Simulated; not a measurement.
## SnS2 monolayer (1T) under uniaxial strain along the armchair direction, normal to a, with the width clamped

Wanted: the shifts of the zone-centre modes of SnS2 monolayer (1T) with strain.

Calculated with an electronic-structure code; DFT PBE, scalar-relativistic, plane waves, PAW; PAW set soft_1.

Report form: the programs' logs are mostly left out.

### 1. Starting point

The cell holds 3 atoms: 1 Sn and 2 S. Cell: a = 3.670 Å, b = 3.670 Å, c = 29.504 Å, α = 90.0°, β = 90.0°, γ = 120.0°. Vacuum lies along c. The height across the vacuum is the one that the program set for its solve, not the one typed.

### 2. A rough relaxation first

The start is far from rest, so a relaxation with loose tolerances brings it close first. The program lengthens the typed cell of 20.0 Å along the normal to 29.5 Å, as its cut-off of the electrostatics needs, and moves no atom.

Input file input.yaml:

```yaml
crystal:
  lattice:
    - [3.67, 0.0, 0.0]
    - [-1.835, 3.17831, 0.0]
    - [0.0, 0.0, 20.0]
  atoms:
    - { symbol: Sn, position: [0.0, 0.0, 0.5] }
    - { symbol: S, position: [0.333333, 0.666667, 0.5713] }
    - { symbol: S, position: [0.666667, 0.333333, 0.4287] }
  periodic: [true, true, false]
kpoints:
  mp_grid: { grid: [6, 6, 1] }
hamiltonian:
  xc: pbe
  pseudopotentials: { kind: paw, paw: { folder: soft_1 } }
scf:
  occupations: { method: gaussian, width: 0.1 }
output:
  forces: true
  stress: true
  eigenvalues: true
relax:
  adjacent_minimum: "off"
  f_tol: 0.05
  max_steps: 80
  cell: { stress_2d_tol: 0.02 }
```

Launch:

```bash
dft run input.yaml --threads 4 --pin off --max-ram 16384MiB --backend cpu --events-out ev --progress --plain --runs-dir out
```

Elapsed: 5.2 s, on 4 threads of Arm Neoverse V2, shared host; peak memory 0.55 GiB; 19 s of CPU time.

Relaxation path:

```csv
step,energy less that of the first step (eV),largest force component (eV/Å),volume (Å³)
1,0.0000,0.6907,344.15
2,0.0061,0.6919,343.68
3,-0.0475,0.0273,348.68
4,-0.0479,0.0041,349.83
5,-0.0480,0.0001,350.34
6*,-0.0481,0.0001,350.34
```

Relaxation steps marked * repeat the geometry before them on a plane-wave basis chosen anew for their cell, so energy and pressure can jump there. Relaxation step 2 was tried and not accepted.

Forces are held to the 12 operations that the run works with; a distortion that breaks them can't arise in this run.

```csv
cell as run,before,after,change
a (Å),3.670,3.703,+0.9 %
b (Å),3.670,3.703,+0.9 %
```

The atoms that moved most (Å, along periodic axes as changes of fractional coordinates times the final cell, across vacuum about the mean position):

```csv
atom,dx,dy,dz,length
S3,0.000,0.000,-0.051,0.051
S2,0.000,0.000,0.051,0.051
```

Final coordinates:

```xyz
3
Lattice="3.7029 0.0000 0.0000 -1.8514 3.2068 0.0000 0.0000 0.0000 29.5040" Properties=species:S:1:pos:R:3
Sn    0.0000    0.0000   10.0000
S     0.0000    2.1379   11.4774
S     1.8514    1.0689    8.5226
```

This step gave:

```
gap on the k-mesh : 1.574 eV
area per atom     : 3.958 Å²
```

The relaxation ends with a largest force component of 7.5e-5 eV/Å.

### 3. Relaxation

Harmonic phonons are second derivatives at a point where the forces vanish, and they are wanted at zero stress, so atoms and cell are relaxed first.

Input file input.yaml:

```yaml
crystal:
  lattice:
    - [3.7028723551, 0.0, 0.0]
    - [-1.8514361776, 3.2067815265, 0.0]
    - [0.0, 0.0, 29.504]
  atoms:
    - { symbol: Sn, position: [0.0, 0.0, 0.3389370933] }
    - { symbol: S, position: [0.3333333333, 0.6666666667, 0.3890131407] }
    - { symbol: S, position: [0.6666666667, 0.3333333333, 0.2888610458] }
  periodic: [true, true, false]
kpoints:
  mp_grid: { grid: [9, 9, 1] }
hamiltonian:
  xc: pbe
  pseudopotentials: { kind: paw, paw: { folder: soft_1 } }
scf:
  occupations: { method: gaussian, width: 0.02 }
output:
  forces: true
  stress: true
  eigenvalues: true
  write_density: true
  write_potential: true
  elf: true
  volumetric_format: npy
relax:
  adjacent_minimum: "off"
  f_tol: 0.005
  max_steps: 80
  cell: { stress_2d_tol: 0.02 }
```

Elapsed: 6.3 s, on 4 threads; peak memory 0.61 GiB; 23 s of CPU time.

Little changed from the start: no atom moved by 0.005 Å and no cell edge by 0.1 %.

Numbers from this step:

```
gap on the k-mesh : 1.637 eV
area per atom     : 3.956 Å²
```

Valence density in the ac plane at fractional y = 0.000, with atoms of Sn within 0.2 Å of it. It is the smooth field of the valence electrons, not physical close to the nuclei.

Ten steps, logarithmic in the rise over the least value, from '_' (0.00 × 1e0 e/Å³) to '@' (7.23 × 1e0 e/Å³), each cell a mean:
```
____________________________
____________________________
____________________________
____________________________
____________________________
____________________________
____________________________
____________________________
____________________________
____________________________
____________________________
____________________________
____________________________
____________......__________
::::::::::----------::::::::
@@@@##++--::::::::----**%%@@
####++----------------==**##
____......::::::::::......__
____________________________
____________________________
____________________________
____________________________
____________________________
____________________________
```
Columns run along a (3.7 Å), rows up along c (29.5 Å). Atoms in or near the plane, at fractional coordinates: Sn at (0.00, 0.34).

Electrostatic potential energy in the ac plane at fractional y = 0.000, with atoms of Sn within 0.2 Å of it. With pseudopotentials it is smooth inside the atoms' cores, unlike the true potential.

Values in eV, 24 rows by 14 columns, each cell a mean:
```
  0   0   0   0   0   0   0   0   0   0   0   0   0   0
  0   0   0   0   0   0   0   0   0   0   0   0   0   0
  0   0   0   0   0   0   0   0   0   0   0   0   0   0
  0   0   0   0   0   0   0   0   0   0   0   0   0   0
  0   0   0   0   0   0   0   0   0   0   0   0   0   0
  0   0   0   0   0   0   0   0   0   0   0   0   0   0
  0   0   0   0   0   0   0   0   0   0   0   0   0   0
  0   0   0   0   0   0   0   0   0   0   0   0   0   0
  0   0   0   0   0   0   0   0   0   0   0   0   0   0
  0   0   0   0   0   0   0   0   0   0   0   0   0   0
  0   0   0   0   0   0   0   0   0   0   0   0   0   0
  0   0   0   0   0   0   0   0   0   0   0   0   0   0
  0   0   0   0   0   0   0   0   0   0   0   0   0   0
  0   0   0  -1  -1  -1  -1  -1  -1  -1  -1   0   0   0
 -6  -5  -5  -4  -4  -5  -6  -6  -6  -4  -4  -4  -5  -6
 -6  -9 -13 -13 -11  -7  -5  -4  -5  -8 -11 -13 -12  -8
-11 -11 -11 -10  -8  -6  -6  -6  -6  -6  -8 -10 -11 -11
 -2  -2  -2  -2  -2  -3  -4  -4  -4  -3  -2  -2  -2  -2
  0   0   0   0   0   0   0   0   0   0   0   0   0   0
  0   0   0   0   0   0   0   0   0   0   0   0   0   0
  0   0   0   0   0   0   0   0   0   0   0   0   0   0
  0   0   0   0   0   0   0   0   0   0   0   0   0   0
  0   0   0   0   0   0   0   0   0   0   0   0   0   0
  0   0   0   0   0   0   0   0   0   0   0   0   0   0
```
Columns run along a (3.7 Å; values clipped at the 3rd and 97th percentile), rows up along c (29.5 Å). Atoms in or near the plane, at fractional coordinates: Sn at (0.00, 0.34).

ELF in the ac plane at fractional y = 0.000, with atoms of Sn within 0.2 Å of it. It is the smooth field of the valence electrons, not physical close to the nuclei.

Values, 24 rows by 14 columns, each cell a mean:
```
0.00 0.00 0.00 0.00 0.00 0.00 0.00 0.00 0.00 0.00 0.00 0.00 0.00 0.00
0.00 0.00 0.00 0.00 0.00 0.00 0.00 0.00 0.00 0.00 0.00 0.00 0.00 0.00
0.00 0.00 0.00 0.00 0.00 0.00 0.00 0.00 0.00 0.00 0.00 0.00 0.00 0.00
0.00 0.00 0.00 0.00 0.00 0.00 0.00 0.00 0.00 0.00 0.00 0.00 0.00 0.00
0.00 0.00 0.00 0.00 0.00 0.00 0.00 0.00 0.00 0.00 0.00 0.00 0.00 0.00
0.00 0.00 0.00 0.00 0.00 0.00 0.00 0.00 0.00 0.00 0.00 0.00 0.00 0.00
0.00 0.00 0.00 0.00 0.00 0.00 0.00 0.00 0.00 0.00 0.00 0.00 0.00 0.00
0.00 0.00 0.00 0.00 0.00 0.00 0.00 0.00 0.00 0.00 0.00 0.00 0.00 0.00
0.00 0.00 0.00 0.00 0.00 0.00 0.00 0.00 0.00 0.00 0.00 0.00 0.00 0.00
0.00 0.00 0.00 0.00 0.00 0.00 0.00 0.00 0.00 0.00 0.00 0.00 0.00 0.00
0.00 0.00 0.00 0.00 0.00 0.00 0.00 0.00 0.00 0.00 0.00 0.00 0.00 0.00
0.00 0.00 0.00 0.00 0.00 0.00 0.00 0.00 0.00 0.00 0.00 0.00 0.00 0.00
0.00 0.00 0.00 0.00 0.01 0.02 0.03 0.03 0.03 0.02 0.01 0.00 0.00 0.00
0.01 0.01 0.03 0.09 0.21 0.35 0.44 0.47 0.42 0.31 0.18 0.06 0.02 0.01
0.12 0.13 0.18 0.33 0.52 0.66 0.72 0.73 0.71 0.63 0.48 0.27 0.16 0.13
0.07 0.09 0.15 0.25 0.29 0.32 0.30 0.29 0.31 0.31 0.28 0.23 0.13 0.08
0.15 0.17 0.22 0.31 0.42 0.51 0.54 0.54 0.53 0.49 0.39 0.28 0.21 0.16
0.04 0.05 0.09 0.24 0.44 0.61 0.69 0.71 0.67 0.57 0.39 0.18 0.08 0.04
0.00 0.00 0.01 0.03 0.07 0.14 0.20 0.21 0.18 0.12 0.06 0.02 0.01 0.00
0.00 0.00 0.00 0.00 0.00 0.00 0.00 0.01 0.00 0.00 0.00 0.00 0.00 0.00
0.00 0.00 0.00 0.00 0.00 0.00 0.00 0.00 0.00 0.00 0.00 0.00 0.00 0.00
0.00 0.00 0.00 0.00 0.00 0.00 0.00 0.00 0.00 0.00 0.00 0.00 0.00 0.00
0.00 0.00 0.00 0.00 0.00 0.00 0.00 0.00 0.00 0.00 0.00 0.00 0.00 0.00
0.00 0.00 0.00 0.00 0.00 0.00 0.00 0.00 0.00 0.00 0.00 0.00 0.00 0.00
```
Columns run along a (3.7 Å), rows up along c (29.5 Å). Atoms in or near the plane, at fractional coordinates: Sn at (0.00, 0.34).

### 4. Tight relaxation

Phonons need small forces and stress, so the relaxation is finished with tight tolerances on 9×9×1 k points.

input.yaml, the sections that differ from step 3:

```yaml
crystal:
  lattice:
    - [3.7018951047, 0.0, 0.0]
    - [-1.8509475524, 3.2059352028, 0.0]
    - [0.0, 0.0, 29.504]
  atoms:
    - { symbol: Sn, position: [0.0, 0.0, 0.3389370933] }
    - { symbol: S, position: [0.3333333333, 0.6666666667, 0.3890436592] }
    - { symbol: S, position: [0.6666666667, 0.3333333333, 0.2888305273] }
  periodic: [true, true, false]
scf:
  occupations: { method: fixed }
relax:
  adjacent_minimum: "off"
  f_tol: 0.001
  max_steps: 60
  cell: { stress_2d_tol: 0.002 }
# kpoints, hamiltonian, output: as in step 3
```

Wall time 4.7 s (4 threads); peak memory 0.6 GiB; 17 s of CPU time.

Little changed from the start: no atom moved by 0.005 Å and no cell edge by 0.1 %.

Numbers from this step:

* area per atom: 3.955 Å²

ELF in the ac plane at fractional y = 0.000, with atoms of Sn within 0.2 Å of it. It is the smooth field of the valence electrons, not physical close to the nuclei.

Ten even steps from '0' (0.00) to '9' (0.73), each cell a mean:
```
00000000000000
00000000000000
00000000000000
00000000000000
00000000000000
00000000000000
00000000000000
00000000000000
00000000000000
00000000000000
00000000000000
00000000000000
00000000000000
00012466542000
11247999986321
01233443443311
22345677765322
00135899975210
00000122210000
00000000000000
00000000000000
00000000000000
00000000000000
00000000000000
```
Columns run along a (3.7 Å), rows up along c (29.5 Å). Atoms in or near the plane, at fractional coordinates: Sn at (0.00, 0.34).

Electrostatic potential energy in the ac plane at fractional y = 0.000, with atoms of Sn within 0.2 Å of it. With pseudopotentials it is smooth inside the atoms' cores, unlike the true potential.

Values in eV, 24 rows by 14 columns, each cell a mean:
```
  0   0   0   0   0   0   0   0   0   0   0   0   0   0
  0   0   0   0   0   0   0   0   0   0   0   0   0   0
  0   0   0   0   0   0   0   0   0   0   0   0   0   0
  0   0   0   0   0   0   0   0   0   0   0   0   0   0
  0   0   0   0   0   0   0   0   0   0   0   0   0   0
  0   0   0   0   0   0   0   0   0   0   0   0   0   0
  0   0   0   0   0   0   0   0   0   0   0   0   0   0
  0   0   0   0   0   0   0   0   0   0   0   0   0   0
  0   0   0   0   0   0   0   0   0   0   0   0   0   0
  0   0   0   0   0   0   0   0   0   0   0   0   0   0
  0   0   0   0   0   0   0   0   0   0   0   0   0   0
  0   0   0   0   0   0   0   0   0   0   0   0   0   0
  0   0   0   0   0   0   0   0   0   0   0   0   0   0
  0   0   0  -1  -1  -1  -1  -1  -1  -1  -1   0   0   0
 -6  -5  -5  -4  -4  -5  -6  -6  -6  -4  -4  -4  -5  -6
 -6  -9 -13 -13 -11  -7  -5  -4  -5  -8 -11 -13 -12  -8
-11 -11 -11 -10  -8  -6  -6  -6  -6  -6  -8 -10 -11 -11
 -2  -2  -2  -2  -2  -3  -4  -4  -4  -3  -2  -2  -2  -2
  0   0   0   0   0   0   0   0   0   0   0   0   0   0
  0   0   0   0   0   0   0   0   0   0   0   0   0   0
  0   0   0   0   0   0   0   0   0   0   0   0   0   0
  0   0   0   0   0   0   0   0   0   0   0   0   0   0
  0   0   0   0   0   0   0   0   0   0   0   0   0   0
  0   0   0   0   0   0   0   0   0   0   0   0   0   0
```
Columns run along a (3.7 Å; values clipped at the 3rd and 97th percentile), rows up along c (29.5 Å). Atoms in or near the plane, at fractional coordinates: Sn at (0.00, 0.34).

Valence density in the ac plane at fractional y = 0.000, with atoms of Sn within 0.2 Å of it. It is the smooth field of the valence electrons, not physical close to the nuclei.

Ten steps, logarithmic in the rise over the least value, from '_' (0.00 × 1e0 e/Å³) to '@' (7.23 × 1e0 e/Å³), each cell a mean:
```
____________________________
____________________________
____________________________
____________________________
____________________________
____________________________
____________________________
____________________________
____________________________
____________________________
____________________________
____________________________
____________________________
____________......__________
::::::::::----------::::::::
@@@@##++--::::::::----**%%@@
####++----------------==**##
____......::::::::::......__
____________________________
____________________________
____________________________
____________________________
____________________________
____________________________
```
Columns run along a (3.7 Å), rows up along c (29.5 Å). Atoms in or near the plane, at fractional coordinates: Sn at (0.00, 0.34).

The largest force component left is 0.13 meV/Å, within the tolerances set.

### 5. Zone-centre response at rest

The force constants come from the linear response of the density to a displacement.

The modes at rest are the reference of the series.

input.yaml, the sections that differ from step 4:

```yaml
crystal:
  lattice:
    - [3.7014757281, 0.0, 0.0]
    - [-1.8507378641, 3.205572012, 0.0]
    - [0.0, 0.0, 29.504]
  atoms:
    - { symbol: Sn, position: [0.0, 0.0, 0.3389370933] }
    - { symbol: S, position: [0.3333333333, 0.6666666667, 0.3890449695] }
    - { symbol: S, position: [0.6666666667, 0.3333333333, 0.288829217] }
  periodic: [true, true, false]
output:
  eigenvalues: true
phonons:
  method: dfpt
# kpoints, hamiltonian, scf: as in step 4
# relax: removed
```

The job ended after 28 s (4 threads; peak memory 0.97 GiB; 1.7 min of CPU time).

Numbers from this step:

```
sum-rule residual before enforcement                    : 2.04e-4 eV/Å²
point group                                             : -3m
highest optical mode at the zone centre (no LO-TO term) : 343.1 cm⁻¹
lowest optical zone-centre mode                         : 187.2 cm⁻¹
```

Without the LO-TO term. Patterns of degenerate modes are one choice out of their space. Modes at Γ, with each element's share of the kinetic energy:

```csv
mode,frequency (cm⁻¹),symmetry,Sn %,S %
1,0.0,acoustic,65,35
2,0.0,acoustic,65,35
3,0.0,acoustic,65,35
4,187.2,Eg,0,100
5,187.2,Eg,0,100
6,193.9,Eu,35,65
7,193.9,Eu,35,65
8,294.9,A1g,0,100
9,343.1,A2u,35,65
```

Displacements in mode 4 (187.2 cm⁻¹), the largest set to 1:
```
Sn1  0.00  0.00  0.00
S2   0.00 -1.00  0.00
S3   0.00  1.00  0.00
```

Displacements in mode 6 (193.9 cm⁻¹), the largest set to 1:
```
Sn1  0.00  0.54  0.00
S2   0.00 -1.00  0.00
S3   0.00 -1.00  0.00
```

Before it was imposed, the acoustic sum rule was missed by 2.0e-4 eV/Å². Small misses are needed for a sound result but don't prove that mesh and cutoff are converged. The lowest optical mode is real, 187 cm⁻¹.

### 6. Relaxation of a member: uniaxial strain of +5 % along the armchair direction, normal to a, with the width clamped

The cell takes a uniaxial strain of +5 % along the armchair direction, normal to a, with the width clamped. The cell is held, and the atoms relax in it.

input.yaml, the sections that differ from step 5:

```yaml
crystal:
  lattice:
    - [3.7014757281, 0.0, 0.0]
    - [-1.8507378641, 3.3658506125, 0.0]
    - [0.0, 0.0, 29.504]
  atoms:
    - { symbol: Sn, position: [0.0, 0.0, 0.3389370933] }
    - { symbol: S, position: [0.3341573058, 0.6683146115, 0.3881851794] }
    - { symbol: S, position: [0.6658426942, 0.3316853885, 0.2896890072] }
  periodic: [true, true, false]
output:
  forces: true
  stress: true
  eigenvalues: true
relax:
  adjacent_minimum: "off"
  f_tol: 0.001
  max_steps: 60
# kpoints, hamiltonian, scf: as in step 5
# phonons: removed
```

The job ended after 10 s (4 threads; peak memory 0.65 GiB; 38 s of CPU time).

The steps of the relaxation:

```csv
step,energy less that of the first step (eV),largest force component (eV/Å)
1,0.0000,0.0588
2,0.0004,0.0859
3,-0.0004,0.0057
4,-0.0004,0.0003
5,-0.0004,0.0003
```

Relaxation step 2 was tried and not accepted.

Forces are held to the 4 operations that the run works with; a distortion that breaks them can't arise in this run.

The relaxed structure:

```xyz
3
Lattice="3.7015 0.0000 0.0000 -1.8507 3.3659 0.0000 0.0000 0.0000 29.5040" Properties=species:S:1:pos:R:3
Sn    0.0000    0.0000   10.0000
S     0.0000    2.2531   11.4468
S     1.8507    1.1128    8.5532
```

Numbers from this step:

* gap on the k-mesh: 1.471 eV
* area per atom: 4.153 Å²

The largest force component left is 0.26 meV/Å.

### 7. Modes of this member: uniaxial strain of +5 % along the armchair direction, normal to a, with the width clamped

The zone-centre modes follow for uniaxial strain of +5 % along the armchair direction, normal to a, with the width clamped.

input.yaml, the sections that differ from step 6:

```yaml
crystal:
  lattice:
    - [3.7014757281, 0.0, 0.0]
    - [-1.8507378641, 3.3658506125, 0.0]
    - [0.0, 0.0, 29.504]
  atoms:
    - { symbol: Sn, position: [0.0, 0.0, 0.3389370933] }
    - { symbol: S, position: [0.3346967352, 0.6693934705, 0.3879728916] }
    - { symbol: S, position: [0.6653032648, 0.3306065295, 0.289901295] }
  periodic: [true, true, false]
output:
  eigenvalues: true
phonons:
  method: dfpt
# kpoints, hamiltonian, scf: as in step 6
# relax: removed
```

Wall time 36 s (4 threads); peak memory 1 GiB; 2.2 min of CPU time.

Numbers from this step:

```
sum-rule residual before enforcement                    : 1.23e-4 eV/Å²
point group                                             : 2/m
highest optical mode at the zone centre (no LO-TO term) : 327.3 cm⁻¹
lowest optical zone-centre mode                         : 161.9 cm⁻¹
```

Without the LO-TO term. Patterns of degenerate modes are one choice out of their space. Modes at Γ, with each element's share of the kinetic energy:

```csv
mode,frequency (cm⁻¹),symmetry,Sn %,S %
1,0.0,acoustic,65,35
2,0.0,acoustic,65,35
3,0.0,acoustic,65,35
4,161.9,Bu,35,65
5,181.5,Ag,0,100
6,189.1,Bg,0,100
7,198.9,Au,35,65
8,280.0,Ag,0,100
9,327.3,Bu,35,65
```

The lowest optical mode is real, 162 cm⁻¹, and the highest lies at 327.3 cm⁻¹.

For the highest optical mode at the zone centre (no LO-TO term), step 5 gave 343 cm⁻¹; this run, with strain 5 %, gives 327 cm⁻¹ (-5 %).

(Part 1 of 2 ends here.)

[Logs are printed without paths, hosts, clocks, repeated set-up lines and the standing remarks that a program may print on its own settings, such as how far it seeks lower states.]

[Hosts, paths, dates, database ids (printed as entryN), source tags and the programs' standing remarks are cut or masked in the printed files.]
